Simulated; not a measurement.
# Simulated STM of Ti(0001)-(√3×√3)R30°-I, fcc site, part 2 of 3

Aim: Tersoff-Hamann images and vacuum spectra of Ti(0001)-(√3×√3)R30°-I, fcc site.

Plane-wave DFT, PBE-D3(BJ), built-in PAW (the session's first sound run).

So far, work function, upper face (eV): step 2 (relaxing the slab) 3.76.

## 3. Band densities for the images

This step: plane-wave DFT, PBE-D3(BJ), built-in PAW; Tersoff-Hamann images.

In the Tersoff-Hamann model the current follows the density of the states between the Fermi level and the bias, at the tip's place. That density is a faint tail, so the mesh is dense, empty bands are added and converged tightly, and narrow windows give the spectrum.

File input.yaml:

```yaml
crystal:
  lattice:
    - [5.1095498823, 0.0, 0.0]
    - [2.5547749412, 4.425, 0.0]
    - [0.0, 0.0, 26.5561035637]
  atoms:
    - { symbol: Ti, position: [0.0, 0.3333333333, 0.3200770768] }
    - { symbol: Ti, position: [0.3333333333, 0.6666666667, 0.3200770768] }
    - { symbol: Ti, position: [0.6666666667, 0.0, 0.3200770768] }
    - { symbol: Ti, position: [1.7e-09, 0.0, 0.4082790223] }
    - { symbol: Ti, position: [0.3333333333, 0.3333333317, 0.4082790223] }
    - { symbol: Ti, position: [0.666666665, 0.6666666683, 0.4082790223] }
    - { symbol: Ti, position: [0.0023820351, 0.3309512982, 0.4952300752] }
    - { symbol: Ti, position: [0.3333333333, 0.6690487018, 0.4952300752] }
    - { symbol: Ti, position: [0.6642846316, 0.0, 0.4952300752] }
    - { symbol: Ti, position: [-0.0120536782, 0.0, 0.5769451183] }
    - { symbol: Ti, position: [0.3333333333, 0.3453870116, 0.5769451183] }
    - { symbol: Ti, position: [0.6787203449, 0.6546129884, 0.5769451183] }
    - { symbol: I, position: [0.3333333333, 1.0, 0.6606487574] }
kpoints:
  mp_grid: { grid: [12, 12, 1] }
hamiltonian:
  xc: pbe
  dispersion: d3bj
scf:
  occupations: { method: fermi_dirac, width: 0.05 }
  convergence: { dr2_threshold: 1.0e-09 }
  n_extra_bands: 26
efield:
  axis: 3
  dipole_correction: true
  ramp_position: 0.97
  ramp_width: 0.06
output:
  band_densities:
    - { e_range: [-0.1, 0] }
    - { e_range: [-0.5, 0] }
    - { e_range: [-1.0, 0] }
    - { e_range: [0, 0.1] }
    - { e_range: [0, 0.5] }
    - { e_range: [0, 1.0] }
    - { e_range: [-2.0, -1.8] }
    - { e_range: [-1.8, -1.6] }
    - { e_range: [-1.6, -1.4] }
    - { e_range: [-1.4, -1.2] }
    - { e_range: [-1.2, -1.0] }
    - { e_range: [-1.0, -0.8] }
    - { e_range: [-0.8, -0.6] }
    - { e_range: [-0.6, -0.4] }
    - { e_range: [-0.4, -0.2] }
    - { e_range: [-0.2, 0.0] }
    - { e_range: [0.0, 0.2] }
    - { e_range: [0.2, 0.4] }
    - { e_range: [0.4, 0.6] }
    - { e_range: [0.6, 0.8] }
    - { e_range: [0.8, 1.0] }
    - { e_range: [1.0, 1.2] }
    - { e_range: [1.2, 1.4] }
    - { e_range: [1.4, 1.6] }
    - { e_range: [1.6, 1.8] }
    - { e_range: [1.8, 2.0] }
  band_residual_tolerance: 0.0001
  dos: { projected: true, e_range: [-5, 4] }
  write_potential: true
  write_density: true
  volumetric_format: npy
```

Started as:

```
dft run input.yaml --threads 4 --pin off --max-ram 6144MiB --backend cpu --events-out ev --progress --plain --runs-dir out
```

Numbers of over 12 decimals in the logs are rounded to 6 here.

The log of the run:

```text
[...]
Crystal: 13 atoms, lattice volume = 600.427 Å³
Basis set: ecut = 420 eV, 11771 PW (Γ)
Bands: 107, of which v1, the nominal top of the filled ones, is band 81 counted from 1 (80 counted from 0)
Symmetry: 6 space group operations
[...]
k-points: 19 of 144 (time reversal used)
[...]
SCF iter   1: F=—  HF=-37511.681178 eV  |F-HF|=—  |Δ(HF+E_count)|=         —  Δρ=8.18e-3  dr2=8.86e0  ethr=1.77e-3  p=0.043 e·Å  D=1.29e-2 V/Å  ΔV_dip=-0.34 eV  dr2_dipole=3.93e0  V_vac-E_F(+/−)=3.66/4.00 eV  ⟨swp⟩=9.6  Hψ=9686  notcnv=0  defer=4
[...]
SCF iter  12: F=-37511.602764 eV  HF=-37511.602764 eV  |F-HF|=2.04e-10  |Δ(HF+E_count)|=   1.96e-9  Δρ=2.08e-7  dr2=3.66e-10  ethr=1.00e-12  p=0.087 e·Å  D=2.62e-2 V/Å  ΔV_dip=-0.70 eV  dr2_dipole=2.65e-11  V_vac-E_F(+/−)=3.77/4.47 eV  ⟨swp⟩=19.4  Hψ=7511  notcnv=0
SCF 1 converged in 12 iterations: F = -37511.602764 eV  dr2 = 3.66e-10
[...]
NSCF: frozen V_eff on 19 k-points
efield: sawtooth ramp at fractional position 0.9700 (kept from the solve that this one continues, or follows in the run), width 0.0600; the density the first Hamiltonian is built on has a dipole p = 0.087 e·Å; the dipole correction subtracts the counter field D = 2.62e-2 V/Å, which shifts the + side's vacuum level by -0.70 eV against the − side's; the planar-averaged density in the ramp window peaks in size at 6.4e-6 e/Å³
[...]
SCF converged after 12 iterations
Free energy (F): -37511.602764 eV
[...]
Internal energy: -37511.400105 eV  (E = F + TS)
E sigma→0 (E₀):  -37511.501435 eV
Entropy (-TS):   -0.202659 eV (-15.589 meV/atom)
Fermi energy:    2.816426 eV
Dipole field:    D = 0.026223 V/Å  (p = 0.087011 e·Å, saw-weighted, corrected)
Work function:   Φ+ = 3.7741 eV   Φ− = 4.4705 eV
[...]
--- Band table (eV; the first three rows and the last of 19) ---
  k-point 0: bands = [... 77 lower, 2.7527, 2.7754, 2.8139, 2.8139, 2.8643, 2.9141, 2.9241, 3.1001, ... 22 higher]
  k-point 1: bands = [... 77 lower, 2.7282, 2.7423, 2.7624, 2.8305, 2.9345, 2.9778, 2.9856, 3.1569, ... 22 higher]
  k-point 2: bands = [... 77 lower, 2.6847, 2.7357, 2.7697, 2.8275, 2.9540, 3.0387, 3.0835, 3.1280, ... 22 higher]
  k-point 18: bands = [... 77 lower, 2.3078, 2.8095, 2.8095, 2.8595, 2.9125, 2.9125, 3.2672, 3.2965, ... 22 higher]
--- Band densities, each state counted as filled ---
  window                                       electrons  max residual (eV)  cut levels
  e_range: [-0.1, 0]                            2.583333             5.3e-6           0
  e_range: [-0.5, 0]                            8.638889             5.3e-6           0
  e_range: [-1, 0]                             19.444444             5.3e-6           0
  e_range: [0, 0.1]                             2.444444             1.6e-5           0
  e_range: [0, 0.5]                            11.694444             4.5e-5           0
  e_range: [0, 1]                              26.666667             4.5e-5           0
  e_range: [-2, -1.8]                           3.583333             1.6e-6           0
  e_range: [-1.8, -1.6]                         3.694444             1.6e-6           0
  e_range: [-1.6, -1.4]                         2.375000             1.5e-6           0
  e_range: [-1.4, -1.2]                         2.986111             1.3e-6           0
  e_range: [-1.2, -1]                           2.166667             1.1e-6           0
  e_range: [-1, -0.8]                           3.125000             1.3e-6           0
  e_range: [-0.8, -0.6]                         6.694444             1.7e-6           0
  e_range: [-0.6, -0.4]                         2.069444             2.4e-6           0
  e_range: [-0.4, -0.2]                         2.805556             2.6e-6           0
  e_range: [-0.2, 0]                            4.750000             5.3e-6           0
  e_range: [0, 0.2]                             4.958333             4.1e-5           0
  e_range: [0.2, 0.4]                           4.736111             4.5e-5           0
  e_range: [0.4, 0.6]                           4.125000             4.5e-5           0
  e_range: [0.6, 0.8]                           6.277778             3.5e-5           0
  e_range: [0.8, 1]                             6.569444             3.4e-5           0
  e_range: [1, 1.2]                             4.333333             3.3e-5           0
  e_range: [1.2, 1.4]                           5.416667             1.6e-6           0
  e_range: [1.4, 1.6]                           3.166667             2.7e-6           0
  e_range: [1.6, 1.8]                           2.722222             9.2e-7           0
  e_range: [1.8, 2]                             4.013889             8.5e-7           0
```

Elapsed: 74 s, on 4 threads of Intel Xeon Platinum 8488C (Sapphire Rapids), shared host; peak memory 2.5 GiB; 4.6 min of CPU time.

This step gave:

* energy at zero smearing: -37511.5014 eV
* work function, upper face: 3.774 eV
* work function, lower face: 4.470 eV
* dipole along the normal: 0.08701 e·Å
* decay constant at -0.1 V: 1.181 Å⁻¹
* decay constant at -0.5 V: 1.171 Å⁻¹
* decay constant at -1 V: 1.193 Å⁻¹
* decay constant at +0.1 V: 1.152 Å⁻¹
* decay constant at +0.5 V: 1.067 Å⁻¹
* decay constant at +1 V: 1.004 Å⁻¹
* step between the vacuum levels: -0.6964 eV

Tip height over the top atom over a1 and a2. Constant current at the density 2.046e-05 e/Å^3, sample bias +0.5 V.

Ten even steps from '_' (2.62 Å) to '@' (3.33 Å):
```
==**##%%@@@@@@@@@@%%%%**++--......--
--==**##%%%%@@@@@@@@%%##++==::....::
::--==**##%%%%%%@@%%%%##**==::..__..
..::--==++**##%%%%%%####**==--..____
____..::==++****######****==--::____
______..::--==++++******++==--::..__
________....::--============--::..__
____............::::--------::....__
....::::::............::::::........
::::--------::....______............
--============--::..__________....::
==++++******++==--::..________..::--
++****######****==--::________..::==
++**##%%%%%%####**==--..____..::--==
**##%%%%%%@@%%%%##**==::..__..::--==
**##%%%%@@@@@@@@%%##++==::....::--==
**##%%@@@@@@@@@@%%%%**++--......--==
++**##%%@@@@@@@@@@%%##**==::....::==
```
Columns: a1 from 0 to 0.944; rows upwards: a2 from 0 to 0.944.

Tip height over the top atom over a1 and a2. Constant current at the density 2.871e-07 e/Å^3, sample bias +0.5 V.

Values in Å, 12 rows by 16 columns, each cell a mean:
```
4.98 5.02 5.05 5.09 5.11 5.13 5.13 5.12 5.10 5.07 5.04 5.00 4.96 4.94 4.93 4.95
4.95 4.98 5.02 5.05 5.08 5.10 5.11 5.11 5.10 5.08 5.05 5.01 4.97 4.94 4.93 4.93
4.92 4.94 4.96 4.99 5.02 5.05 5.06 5.07 5.07 5.06 5.04 5.01 4.98 4.95 4.92 4.91
4.91 4.91 4.93 4.95 4.98 5.00 5.02 5.03 5.04 5.03 5.02 5.00 4.97 4.95 4.92 4.91
4.91 4.91 4.92 4.93 4.94 4.95 4.96 4.97 4.98 4.98 4.98 4.97 4.96 4.94 4.93 4.92
4.93 4.93 4.93 4.93 4.94 4.94 4.94 4.94 4.94 4.95 4.95 4.95 4.94 4.94 4.93 4.93
4.96 4.97 4.97 4.97 4.97 4.96 4.95 4.93 4.92 4.92 4.91 4.92 4.92 4.93 4.94 4.95
4.99 5.00 5.01 5.01 5.01 5.00 4.98 4.96 4.93 4.92 4.91 4.91 4.91 4.93 4.95 4.97
5.02 5.04 5.06 5.06 5.06 5.05 5.03 5.01 4.97 4.94 4.92 4.91 4.91 4.93 4.96 4.98
5.03 5.06 5.08 5.09 5.10 5.09 5.08 5.05 5.01 4.98 4.94 4.92 4.92 4.93 4.96 4.99
5.03 5.06 5.09 5.11 5.13 5.13 5.12 5.09 5.06 5.02 4.98 4.95 4.93 4.94 4.96 4.99
5.01 5.05 5.08 5.11 5.13 5.14 5.13 5.12 5.09 5.05 5.01 4.97 4.95 4.94 4.95 4.97
```
Columns: a1 from 0 to 0.944; rows upwards: a2 from 0 to 0.944.

Tip height over the top atom over a1 and a2. Constant current at the density 3.550e-06 e/Å^3, sample bias -0.1 V.

Ten even steps from '_' (2.80 Å) to '@' (3.18 Å):
```
**%%@@@@@@@@@@@@@@@@%%**--..____::==
++**##%%%%@@@@@@@@@@%%##++::____..--
--==++**##%%%%@@@@@@@@%%**==::____..
..::--==++**##%%%%@@@@@@##++--..____
____..::::--==**##%%@@%%%%**==::____
__________..::--++**##%%##**++--..__
______________..::==++******==--..__
____......________::--==++==--::..__
__..::----::..______..::----::..____
__::--==++==--::..______......______
..::==++******==--..________________
::--++**##%%##**++--..____________..
--==**##%%@@%%%%**==::________..::::
++**##%%%%@@@@@@##++--..____..::--==
**##%%%%@@@@@@@@%%**==::____..--==++
##%%%%@@@@@@@@@@%%##++::____..--++**
%%@@@@@@@@@@@@@@@@%%**--..____::==**
##%%@@@@@@@@@@@@@@%%##==::____..--**
```
Columns: a1 from 0 to 0.944; rows upwards: a2 from 0 to 0.944.

Tip height over the top atom over a1 and a2. Constant current at the density 1.216e-07 e/Å^3, sample bias -0.5 V.

Ten even steps from '_' (4.91 Å) to '@' (5.12 Å):
```
--++**##%%@@@@@@@@%%##++==::......::
::==++**##%%@@@@@@%%##**==--::......
..::==++**##%%%%%%%%##**++--::..__..
__..::--==++**########**++==::..____
____..::--==++++********++==::..____
______..::::--====++++++==--::..____
________....::::----====----::....__
______..........::::::::::::::....__
....................................
::::::::::::::....________..........
::----====----::....__________....::
--====++++++==--::..__________..::::
==++++********++==::..________..::--
==++**########**++==::..______..::--
++**##%%%%%%%%##**++--::..__....::==
++**##%%@@@@@@%%##**==--::......::==
++**##%%@@@@@@@@%%##++==::......::--
==**##%%@@@@@@@@@@%%**++--::....::--
```
Columns: a1 from 0 to 0.944; rows upwards: a2 from 0 to 0.944.

Density over a1 and a2. Constant height 5 Å over the top atom, sample bias -0.1 V.

Ten even steps from '0' (2.62 × 1e-8 e/Å³) to '9' (4.08 × 1e-8 e/Å³):
```
456789999875321112
245678999876421111
123567788876531101
012345677776532100
001123456666542100
000112234555442100
000011122334432110
000111111122222110
111111111111111111
112222211000011111
223344321100000111
234555442100000112
345666654210000112
456777765321000123
567788876531101123
567899987642111124
567899998753211124
467899999764211123
```
Columns: a1 from 0 to 0.944; rows upwards: a2 from 0 to 0.944.

The local density of states 4 A over the top atom by energy, zero at the Fermi level; values in e/(Å³ eV):

```tsv
energy (eV)	mean over the cell	over I (atom 13)
-1.90	2.2e-6	5.6e-6
-1.70	2.0e-6	5.6e-6
-1.50	8.7e-7	2.4e-6
-1.30	1.3e-6	4.0e-6
-1.10	8.6e-7	2.1e-6
-0.90	6.7e-7	1.4e-6
-0.70	2.6e-6	4.8e-6
-0.50	9.9e-7	2.6e-6
-0.30	2.7e-6	5.1e-6
-0.10	3.0e-6	3.7e-6
-0.05	3.3e-6	4.6e-6
0.05	3.9e-6	5.0e-6
0.10	3.2e-6	5.2e-6
0.30	5.6e-6	1.2e-5
0.50	8.7e-6	9.6e-6
0.70	3.9e-5	6.0e-5
0.90	2.9e-5	5.7e-5
1.10	1.8e-5	3.5e-5
1.30	2.2e-5	4.2e-5
1.50	3.3e-5	9.7e-5
1.70	4.4e-5	7.4e-5
1.90	7.3e-5	8.5e-5
```

States from -0.1 to 0 eV. Planar mean of the window's density against height over the top atom:

```tsv
height over the top atom (Å)	planar mean of the window's density (e/Å³)
1.50	1.4e-4
1.75	7.6e-5
2.00	4.1e-5
2.25	2.2e-5
2.50	1.2e-5
2.75	6.5e-6
3.00	3.6e-6
3.25	1.9e-6
3.50	1.1e-6
3.75	5.9e-7
4.00	3.3e-7
4.25	1.8e-7
4.50	1.0e-7
4.75	5.6e-8
5.00	3.2e-8
5.25	1.8e-8
5.50	1.0e-8
5.75	5.8e-9
6.00	3.4e-9
6.25	2.0e-9
6.50	1.2e-9
6.75	8.0e-10
7.00	5.7e-10
7.25	4.8e-10
```

Projected DOS per atom over height of the atomic layer and energy from the Fermi level. Layers: Ti3 Ti3 Ti3 Ti3 I from below.

Values in states/eV, 22 rows by 5 columns, each cell a mean:
```
1.95 1.41 0.99 1.40 0.05
1.30 1.34 1.07 1.05 0.13
2.01 1.97 1.98 1.92 0.13
2.11 2.25 2.77 3.17 0.30
2.13 1.68 1.45 2.22 0.30
3.03 1.56 1.20 1.45 0.10
2.57 1.23 1.18 2.25 0.18
1.35 0.79 0.78 1.11 0.10
2.13 2.34 1.92 1.82 0.21
1.26 0.84 0.90 0.95 0.08
1.01 1.07 1.15 1.00 0.09
1.04 1.44 1.69 1.32 0.25
1.01 1.24 1.34 1.11 0.36
0.59 1.04 1.02 0.63 0.28
0.48 0.67 0.63 0.40 0.26
0.37 0.45 0.39 0.21 0.26
0.24 0.27 0.31 0.10 0.20
0.22 0.19 0.27 0.06 0.32
0.19 0.22 0.26 0.31 4.40
0.17 0.19 0.18 0.31 3.41
0.06 0.13 0.08 0.32 2.88
0.09 0.16 0.11 0.34 2.42
```
Columns: height of the atomic layer (Å) from 8.5 to 17.5; rows upwards: energy from the Fermi level (eV) from -4.97 to 1.96.

Band density in the ca plane at fractional y = 0.000, with atoms of Ti and I within 0.2 Å of it.

Values in units of 1e-2 Å⁻³, 8 rows by 16 columns, each cell a mean:
```
1.1 0.8 3.9 1.4 0.6 0.3 3.4 3.8 0.5 0.1 0.0 0.0 0.0 0.0 0.0 0.0
3.8 0.5 0.5 1.0 2.0 1.0 1.0 1.4 0.5 0.1 0.0 0.0 0.0 0.0 0.0 0.0
9.5 0.7 0.3 0.9 4.2 3.0 0.6 1.1 0.4 0.0 0.0 0.0 0.0 0.0 0.0 0.0
3.9 0.5 0.3 0.7 1.4 1.6 0.4 0.7 0.2 0.1 0.0 0.0 0.0 0.0 0.0 0.0
0.6 0.2 0.3 0.3 0.2 0.2 0.2 0.3 0.1 0.2 0.1 0.0 0.0 0.0 0.0 0.0
0.5 0.2 0.3 0.2 0.2 0.1 0.2 0.2 0.1 0.2 0.1 0.0 0.0 0.0 0.0 0.0
0.7 0.5 0.9 0.6 0.5 0.3 0.8 0.9 0.3 0.4 0.1 0.0 0.0 0.0 0.0 0.0
0.9 0.9 5.7 1.4 0.6 0.3 4.1 4.6 0.4 0.3 0.1 0.0 0.0 0.0 0.0 0.0
```
Columns run along c (16.0 Å, from fractional 0.32 to 0.92 of the cell), rows up along a (5.1 Å). Atoms in or near the plane, at fractional coordinates: Ti at (0.32, 0.67), Ti at (0.41, 0.00), Ti at (0.50, 0.66), Ti at (0.58, 0.99), I at (0.66, 0.33).

Band density in the ca plane at fractional y = 0.000, with atoms of Ti and I within 0.2 Å of it.

Ten steps, logarithmic in the rise over the least value, from '0' (0.00 Å⁻³) to '9' (0.47 Å⁻³), each cell a mean:
```
44444677654432233689753221100000000000000000
44433456544443233577554321000000000000000000
77533334444455433455444321000000000000000000
98643223334577643344443210000000000000000000
99643223334578753334443210000000000000000000
98633223333467742233332100000000000000000000
65432222333335532223321111210000000000000000
43222222222223332222221112221000000000000000
43222222222222222222211102111000000000000000
43222222222222222222211102111000000000000000
43222222222222322223221222221000000000000000
43333444333333333345432223221000000000000000
44334577544333233577742222210000000000000000
44445788754432234689853221110000000000000000
```
Columns run along c (16.0 Å, from fractional 0.32 to 0.92 of the cell), rows up along a (5.1 Å). Atoms in or near the plane, at fractional coordinates: Ti at (0.32, 0.67), Ti at (0.41, 0.00), Ti at (0.50, 0.66), Ti at (0.58, 0.99), I at (0.66, 0.33).

Band density in the ca plane at fractional y = 0.000, with atoms of Ti and I within 0.2 Å of it.

Ten steps, logarithmic in the rise over the least value, from '0' (0.00 Å⁻³) to '9' (0.90 Å⁻³), each cell a mean:
```
44445788754445555689863211000000000000000000
55444566544445554577543210000000000000000000
76544555444456554455443210000000000000000000
98655555444578754444433210000000000000000000
99755555444689854444432110000000000000000000
98655555444578743344332111100000000000000000
65444444443456533333321111210000000000000000
43333333333333332233211112211000000000000000
32222222233322222222211101111000000000000000
32222222233322322222211101111000000000000000
33333333333333333233211122111000000000000000
43333455433444444345421122211000000000000000
44444688644445555578742122110000000000000000
44445799754445555689863211100000000000000000
```
Columns run along c (16.0 Å, from fractional 0.32 to 0.92 of the cell), rows up along a (5.1 Å). Atoms in or near the plane, at fractional coordinates: Ti at (0.32, 0.67), Ti at (0.41, 0.00), Ti at (0.50, 0.66), Ti at (0.58, 0.99), I at (0.66, 0.33).

By hand: a state at energy E under a flat barrier decays with κ = 0.512 √(barrier in eV) Å⁻¹. For the window at +0.1 V the mean barrier is 3.77 − (+0.05) = 3.72 eV, so κ = 0.99 Å⁻¹ for states at the zone centre; the fit gives 1.15 Å⁻¹. It is larger, as for states with momentum along the surface, which decay faster.

Over the biases and setpoints the corrugation runs from 0.082 to 0.76 Å.

[end of part 2 of 3]

[Logs are printed without paths, hosts, clocks, repeated set-up lines and the standing remarks that a program may print on its own settings, such as how far it seeks lower states.]

[Hosts, paths, dates, database ids (printed as entryN), source tags and the programs' standing remarks are cut or masked in the printed files.]
